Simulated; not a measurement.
# Slab bands of 1T-BiTeI, single, part 3 of 3

Wanted: the bands of 1T-BiTeI, single, and its levels against the vacuum.

Plane-wave DFT, PBE-D3(BJ), built-in PAW (the session's first sound run).

So far, gap along the path (eV): step 3 (bands and layer weights, PBE) 1.63; step 4 (with spin-orbit coupling, PBE spin-orbit) 0.662; step 5 (close to the zone centre, PBE spin-orbit) 0.676.

**6. Spin splitting (continued)**

Groups of levels that meet at the zone centre and whose split, tested at two k, grows in proportion to k or stays under 1 meV; groups that fail this test are left out. Spin splitting, by row:

```csv
level at the first point (eV from the Fermi level),states,split at k = 0.030 1/A (eV),split over 2k (eV Å)
-1.712,2,0.1401,2.315
0.3065,2,0.101,1.669
1.848,2,0.0266,0.4395
```

**7. The same run with other settings: efield.amplitude = 0.3 and efield.ramp_width = 0.04**

This step: plane-wave DFT, PBE, built-in PAW.

A run with a changed input: it repeats the earlier run with efield.amplitude to 0.3 and efield.ramp_width from 0.06 to 0.04; its output block differs too.

File input.yaml:

```yaml
crystal:
  lattice:
    - [4.339165517, 0.0, 0.0]
    - [-2.1695827585, 3.7578275689, 0.0]
    - [0.0, 0.0, 20.818479969]
  atoms:
    - { symbol: I, position: [0.6666666667, 0.3333333333, 0.4082910958] }
    - { symbol: Bi, position: [0.0, 0.0, 0.5084334865] }
    - { symbol: Te, position: [0.3333333333, 0.6666666667, 0.5917089042] }
kpoints:
  mp_grid: { grid: [12, 12, 1] }
  band_path:
    path: [[0, 0, 0], [0.5, 0, 0], [0.33333333, 0.33333333, 0], [0, 0, 0]]
    npoints: 24
hamiltonian:
  xc: pbe
scf:
  occupations: { method: fermi_dirac, width: 0.05 }
  convergence: { dr2_threshold: 1.0e-09 }
efield:
  axis: 3
  dipole_correction: true
  ramp_position: 0.97
  ramp_width: 0.04
  amplitude: 0.3
output:
  fatbands: true
  dos: { projected: true, e_range: [-8, 5] }
  write_potential: true
  write_density: true
  volumetric_format: npy
```

On the command line:

```
dft run input.yaml --threads 2 --pin off --max-ram 3072MiB --backend cpu --events-out ev --progress --plain --runs-dir out
```

Numbers of over 12 decimals in the logs are rounded to 6 here.

The program printed:

```text
[...]
Crystal: 3 atoms, lattice volume = 339.463 Å³
Basis set: ecut = 420 eV, 6675 PW (Γ)
Bands: 29, of which v1, the nominal top of the filled ones, is band 24 counted from 1 (23 counted from 0)
Symmetry: 6 space group operations
[...]
k-points: 19 of 144 (time reversal used)
[...]
SCF iter  11: F=-26890.547237 eV  HF=-26890.547237 eV  |F-HF|=1.20e-10  |Δ(HF+E_count)|=   1.40e-9  Δρ=2.13e-7  dr2=2.19e-10  ethr=2.08e-12  p=0.198 e·Å  D=1.06e-1 V/Å  ΔV_dip=-2.20 eV  dr2_dipole=1.46e-11  V_vac-E_F(+/−)=6.47/2.88 eV  ⟨swp⟩=10.4  Hψ=2138  notcnv=0
SCF 1 converged in 11 iterations: F = -26890.547237 eV  dr2 = 2.19e-10
[...]
SCF converged after 11 iterations
Free energy (F): -26890.547237 eV
[...]
Internal energy: -26890.547237 eV  (E = F + TS)
E sigma→0 (E₀):  -26890.547237 eV
Fermi energy:    -0.597778 eV
Dipole field:    D = 0.105693 V/Å  (p = 0.198280 e·Å, saw-weighted, corrected)
Work function:   not extracted (applied field tilts the vacuum); planar V_es + V_field profile in the machine report
[...]
--- Band table (eV; the first three rows and the last of 19) ---
  k-point 0: bands = [... 20 lower, -2.5078, -1.9019, -1.8452, -1.8452, 0.1485, 0.8173, 0.8173, 3.0697, ... 1 higher]
  k-point 1: bands = [... 20 lower, -2.6340, -2.2194, -1.8564, -1.5767, 0.4201, 0.8507, 0.9280, 3.1535, ... 1 higher]
  k-point 2: bands = [... 20 lower, -2.9182, -2.6001, -1.9146, -1.5104, 0.5481, 1.1833, 1.3759, 3.3703, ... 1 higher]
  k-point 18: bands = [... 20 lower, -4.5273, -2.7642, -2.6008, -2.0748, 1.3399, 1.8306, 2.2086, 5.3980, ... 1 higher]
```

It took 93 s on 2 threads of Arm Neoverse N1, shared host; peak memory 0.77 GiB; 3.1 min of CPU time.

This step gave:

```yaml
dipole_along_the_normal: 0.1983 e·Å
gap_along_the_path: 1.612 eV
smallest_direct_gap_along_the_path: 1.978 eV
gap_the_smaller_of_path_and_mesh: 1.612 eV
```

The density of states has structure finer than the step of the table below, so its rows give means over 0.25 eV, whole bins alone (the curve runs from -8 to 2.72 eV). Peaks (eV: height): -2.230: 10.9, -1.970: 8.42, -1.780: 7.90, -1.390: 6.40, 1.900: 6.74, 2.170: 10.0, 2.430: 11.1.

Table of density of states by energy, zero at the Fermi level of the run, which the smearing sets inside the gap; means over each step:

```csv
energy (eV),density of states (states/eV a cell)
-5.00,0
-4.75,0.539
-4.50,2.62
-4.25,1.83
-4.00,2.22
-3.75,2.53
-3.50,3.73
-3.25,3.33
-3.00,2.69
-2.75,1.88
-2.50,1.43
-2.25,5.44
-2.00,4.23
-1.75,5.32
-1.50,4.90
-1.25,3.36
-1.00,2.12
-0.75,0.0882
-0.50,0
-0.25,0
0.00,0
0.25,0
0.50,0
0.75,0.0385
1.00,0.379
1.25,1.18
1.50,3.60
1.75,3.72
2.00,3.12
2.25,5.84
2.50,5.11
```

Projected DOS per atom over height of the atomic layer and energy from the Fermi level. Layers: I Bi Te from below.

Ten even steps from '0' (0.00 states/eV) to '9' (2.34 states/eV), each cell a mean:
```
175
295
183
010
000
000
000
102
718
918
715
422
643
432
232
000
000
000
000
000
000
000
```
Columns: height of the atomic layer (Å) from 8.5 to 12.3 (not evenly spaced); rows upwards: energy from the Fermi level (eV) from -7.96 to 2.75.

Electronic bands along the path, in eV, zero at the Fermi level of the run, which the smearing sets inside the gap:

```csv
point,band 21,band 22,band 23,band 24,band 25,band 26,band 27,band 28
Γ,-1.91,-1.30,-1.25,-1.25,0.75,1.42,1.42,3.67
halfway,-2.63,-2.07,-1.42,-1.22,1.31,2.04,2.37,4.29
M,-3.11,-2.30,-1.69,-1.63,1.45,2.30,2.34,3.97
halfway,-3.45,-2.15,-2.02,-1.42,1.96,2.20,2.48,4.56
K,-3.93,-2.17,-2.00,-1.48,1.94,2.43,2.81,6.00
halfway,-2.70,-2.06,-1.79,-1.01,1.60,2.08,2.38,4.51
Γ,-1.91,-1.30,-1.25,-1.25,0.75,1.42,1.42,3.67
```

```csv
quantity,this run,earlier run,difference
dipole along the normal (e·Å),0.1983,0.03329,0.16
gap along the path (eV),1.612,1.628,-0.016
smallest direct gap along the path (eV),1.978,1.993,-0.015
```

The applied field differs between the two, so the dipoles differ in any case.

Besides the dipole, what moves beyond 0.01 in its unit (for the dipole 0.5 % and 5e-5 e·Å): gap along the path (-0.0162 eV) and smallest direct gap along the path (-0.0153 eV).

**8. Results**

```
ionisation energy, upper face, without spin-orbit coupling : 5.54 eV
electron affinity, upper face, without spin-orbit coupling : 3.92 eV
ionisation energy, upper face, with spin-orbit coupling    : 5.32 eV
electron affinity, upper face, with spin-orbit coupling    : 4.65 eV
gap without spin-orbit coupling                            : 1.63 eV
gap with spin-orbit coupling                               : 0.662 eV
largest split over 2k that stays linear in k               : 2.31 eV Å
```

What this shows: The slab is too thin to part surface from interior; its gap is 1.63 eV. Spin-orbit coupling changes the gap from 1.63 to 0.66 eV. The strongest linear splitting near the zone centre, 2.31 eV·Å, belongs to the levels at -1.71 eV. Semilocal functionals give gaps that are too small, and confinement in a thin slab widens them. Image-potential states are missing at this level, since the potential falls off too fast in the vacuum.

[Logs are printed without paths, hosts, clocks, repeated set-up lines and the standing remarks that a program may print on its own settings, such as how far it seeks lower states.]

[Hosts, paths, dates, database ids (printed as entryN), source tags and the programs' standing remarks are cut or masked in the printed files.]

[Maps of the electrostatic potential energy from the program leave out the sawtooth potential of an applied field or a dipole correction, so their vacuum need not be flat; planar profiles and work functions include it.]

[The density of states shown here was stored with 400 of the rows of the run's finer table, so its peaks can read low, often by over a quarter, or be missed, and its means over a window can be off by a tenth or more.]
